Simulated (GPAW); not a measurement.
# 2H-WTe2 monolayer in an electric field, part 2 of 2

Wanted: the out-of-plane polarisability of 2H-WTe2 monolayer.

GPAW 26.7.0; GPAW, PAW setups; layer in a repeated cell with vacuum, relaxation of atoms and in-plane cell (the session's first sound run).

So far. Step 8 (In a field): The dipole is now 0.0379 e Å, against -5.8e-4 in the run without a field. Step 9 (Field on): The dipole is now 0.0759 e Å, against -5.8e-4 in the run without a field.

## 10. Field on

Level of this step: GPAW, PAW setups; slab in vacuum (GPAW).

File run.py:

```python
import json
import numpy as np
from ase import Atoms
from gpaw import GPAW, PW
from gpaw.external import ConstantElectricField

slab = Atoms(
    ['Te', 'W', 'Te'],
    positions=[
        [-0.00000, 2.04935, 7.00000],
        [0.00000, -0.00000, 8.81240],
        [-0.00000, 2.04935, 10.62479]],
    cell=[[3.54959, -0.0, 0.0], [-1.7748, 3.07404, 0.0], [0.0, 0.0, 17.6248]],
    pbc=[True, True, False])

slab.calc = GPAW(mode=PW(400), xc='PBE', kpts={'size': (9, 9, 1), 'gamma': True},
                 occupations={'name': 'fermi-dirac', 'width': 0.05}, nbands='160%',
                 convergence={'density': 1e-05}, maxiter=200,
                 poissonsolver={'dipolelayer': 'xy'},
                 external=ConstantElectricField(0.3, [0, 0, 1]),
                 symmetry={'tolerance': 1e-3}, txt='slab.txt')
result = {}
energy = slab.get_potential_energy()
fermi = slab.calc.get_fermi_level()
v = slab.calc.get_electrostatic_potential().mean((0, 1)) - fermi
n = slab.calc.get_pseudo_density().mean((0, 1))
L = slab.cell[2, 2]
z = np.arange(len(v)) * L / len(v)
low, high = slab.positions[:, 2].min(), slab.positions[:, 2].max()
below, above = np.interp([low - 4.8, high + 4.8], z, v)
slopes = [np.interp(x, z, np.gradient(v, z)) for x in (low - 4.8, high + 4.8)]
eps = np.array([[slab.calc.get_eigenvalues(k, s) for k in range(len(slab.calc.get_ibz_k_points()))]
                for s in range(slab.calc.get_number_of_spins())]) - fermi
top, bottom = eps[eps < 0].max(), eps[eps > 0].min()
dipole = slab.get_dipole_moment()[2]
print(f'energy {energy:.4f} eV, Fermi level {fermi:.4f} eV, dipole {dipole:.5f} e A')
print(f'potential 4.8 A off the faces, from the Fermi level: lower {below:.4f} eV, upper {above:.4f} eV')
print(f'slope of the potential there: lower {slopes[0]:.5f}, upper {slopes[1]:.5f} eV/A')
print(f'nearest levels on the mesh: {top:.4f} and {bottom:.4f} eV')
print('magnetic moment', round(slab.get_magnetic_moment(), 3))
result.update(energy=energy, fermi=fermi, dipole=dipole, below=below, above=above, slopes=slopes, edges=[top, bottom],
              z=z.tolist(), v=v.tolist(), n=n.tolist(), positions=slab.positions.tolist(),
              forces=slab.get_forces(apply_constraint=False).tolist(), moments=slab.get_magnetic_moments().tolist())
json.dump(result, open('result.json', 'w'))
```

Command:

```bash
OMP_NUM_THREADS=1 OPENBLAS_NUM_THREADS=1 python run.py
```

Log:

```text
energy -18.2176 eV, Fermi level 0.9439 eV, dipole 0.11382 e A
potential 4.8 A off the faces, from the Fermi level: lower 5.1117 eV, upper 3.2237 eV
slope of the potential there: lower -0.00057, upper 0.00005 eV/A
nearest levels on the mesh: -0.5392 and 0.5386 eV
magnetic moment 0.0
```

It took 77 s on 1 thread of Arm Neoverse V2, shared host; peak memory 0.25 GiB.

The electrostatic potential energy of an electron (without an applied field's), less the Fermi level, planar mean by z:

z (Å), electrostatic potential energy of an electron (without an applied field's), less the Fermi level, planar mean (eV) and a bar from the least value:
```
      0.0        4.2 #############################
      0.5        5.1 ##############################
      1.0        5.1 ##############################
      1.5        5.1 ##############################
      2.0        5.1 ##############################
      2.5        5.1 ##############################
      3.0        5.1 ##############################
      3.5        5.1 ##############################
      4.0        5.1 ##############################
      4.5        5.0 ##############################
      5.0        4.8 ##############################
      5.5        4.0 #############################
      6.0        1.0 #########################
      6.5       -8.9 ##############
      7.0      -20.4 
      7.5      -10.2 ############
      8.0       -5.2 ##################
      8.5      -14.3 #######
      9.0      -17.0 ####
      9.5       -6.8 ################
     10.0       -8.2 ##############
     10.5      -20.6 
     11.0      -14.0 ########
     11.5       -2.1 ######################
     12.0        1.9 ##########################
     12.5        2.9 ###########################
     13.0        3.2 ############################
     13.5        3.2 ############################
     14.0        3.2 ############################
     14.5        3.2 ############################
     15.0        3.2 ############################
     15.5        3.2 ############################
     16.0        3.2 ############################
     16.5        3.2 ############################
     17.0        3.2 ############################
     17.5        3.8 ############################
```

The dipole is now 0.114 e Å, against -5.8e-4 in the run without a field.

## 11. The series

The members are put on one axis.

This step: induced dipole against applied field (GPAW 26.7.0).

Dipole along the normal against field:

| field (V/Å) | dipole along the normal (e·Å) |
| --- | --- |
| -0.200 | -0.0759 |
| -0.100 | -0.0379 |
| -0.050 | -0.0190 |
| 0.000 | -5.8e-4 |
| 0.050 | 0.0190 |
| 0.100 | 0.0379 |
| 0.200 | 0.0759 |
| 0.300 | 0.114 |

## 12. A changed run

One more run, with changed settings.

This step: GPAW, PAW setups; slab in vacuum (GPAW 26.7.0).

run.py, as its differences from that of step 10:

```diff
@@ -4,3 +4,2 @@
 from gpaw import GPAW, PW
-from gpaw.external import ConstantElectricField
 
@@ -15,7 +14,6 @@
 
-slab.calc = GPAW(mode=PW(400), xc='PBE', kpts={'size': (9, 9, 1), 'gamma': True},
+slab.calc = GPAW(mode=PW(140), xc='PBE', kpts={'size': (9, 9, 1), 'gamma': True},
                  occupations={'name': 'fermi-dirac', 'width': 0.05}, nbands='160%',
-                 convergence={'density': 1e-05}, maxiter=200,
+                 convergence={'density': 1e-05}, maxiter=50,
                  poissonsolver={'dipolelayer': 'xy'},
-                 external=ConstantElectricField(0.3, [0, 0, 1]),
                  symmetry={'tolerance': 1e-3}, txt='slab.txt')
```

Log:

```text
energy -16.2952 eV, Fermi level 1.0059 eV, dipole -0.00058 e A
potential 4.8 A off the faces, from the Fermi level: lower 4.1324 eV, upper 4.1338 eV
slope of the potential there: lower -0.00260, upper 0.00260 eV/A
nearest levels on the mesh: -0.5336 and 0.5340 eV
magnetic moment 0.0
```

It took 4.2 s on 1 thread; peak memory 0.13 GiB.

The run finished. A setting was moved off its sound value on purpose, so it serves as a test and not as the result.

The fault put into the input: a cutoff far too low (ecut = 140).

Side by side:

| quantity | this run | sound run | difference |
| --- | --- | --- | --- |
| upper work function (eV) | 4.1338 | 4.1600 | -0.0262 |
| lower work function (eV) | 4.1324 | 4.1586 | -0.0262 |
| upper ionisation energy (eV) | 4.6675 | 4.6991 | -0.0317 |

The two runs differ clearly in the upper ionisation energy: 4.67 eV against 4.70 eV.

## 13. Summary of results

| Property | Result |
| --- | --- |
| work function, both faces (Fermi level placed in the gap by the smearing) | 4.16 eV |
| ionisation energy from the upper face (highest filled level on the mesh) | 4.70 eV |
| electron affinity from the upper face (lowest empty Kohn-Sham level on the mesh) | 3.62 eV |
| dipole along the normal | -5.8e-4 e Å, near the numerical noise |
| induced dipole per field | 0.379 e Å per V/Å |
| out-of-plane polarisability per area, α/(ε0 A) | 6.29 Å |

In words: The field induces 0.379 e Å per V/Å, a polarisable thickness α/(ε0 A) of 6.29 Å beside 3.62 Å between the outermost nuclei. A perfect conductor would give the distance between its two image planes; a dielectric of thickness t gives t(1 - 1/ε). The levels nearest the Fermi level on the mesh lie 1.08 eV apart, so the slab is gapped there: the smearing puts the Fermi level inside the gap, and from either face the ionisation energy is the work function plus 0.54 eV. Both are Kohn-Sham levels on the mesh, and semilocal gaps are too small, so the affinity tends to come out too large and the ionisation energy too small. The induced dipole is linear in the field over this range. With elements this heavy, spin-orbit coupling can move band edges by tenths of an eV. The small printed dipole stands for a step of 9.6 meV from the lower to the upper face, and the probes find 1.4 meV; values this small are near the numerical noise of both. The layer's cell and atoms come from the relaxation; spin-orbit coupling and temperature are left out.

[Logs are printed without paths, hosts, clocks, repeated set-up lines and the standing remarks that a program may print on its own settings, such as how far it seeks lower states.]

[Hosts, paths, dates, database ids (printed as entryN), source tags and the programs' standing remarks are cut or masked in the printed files.]
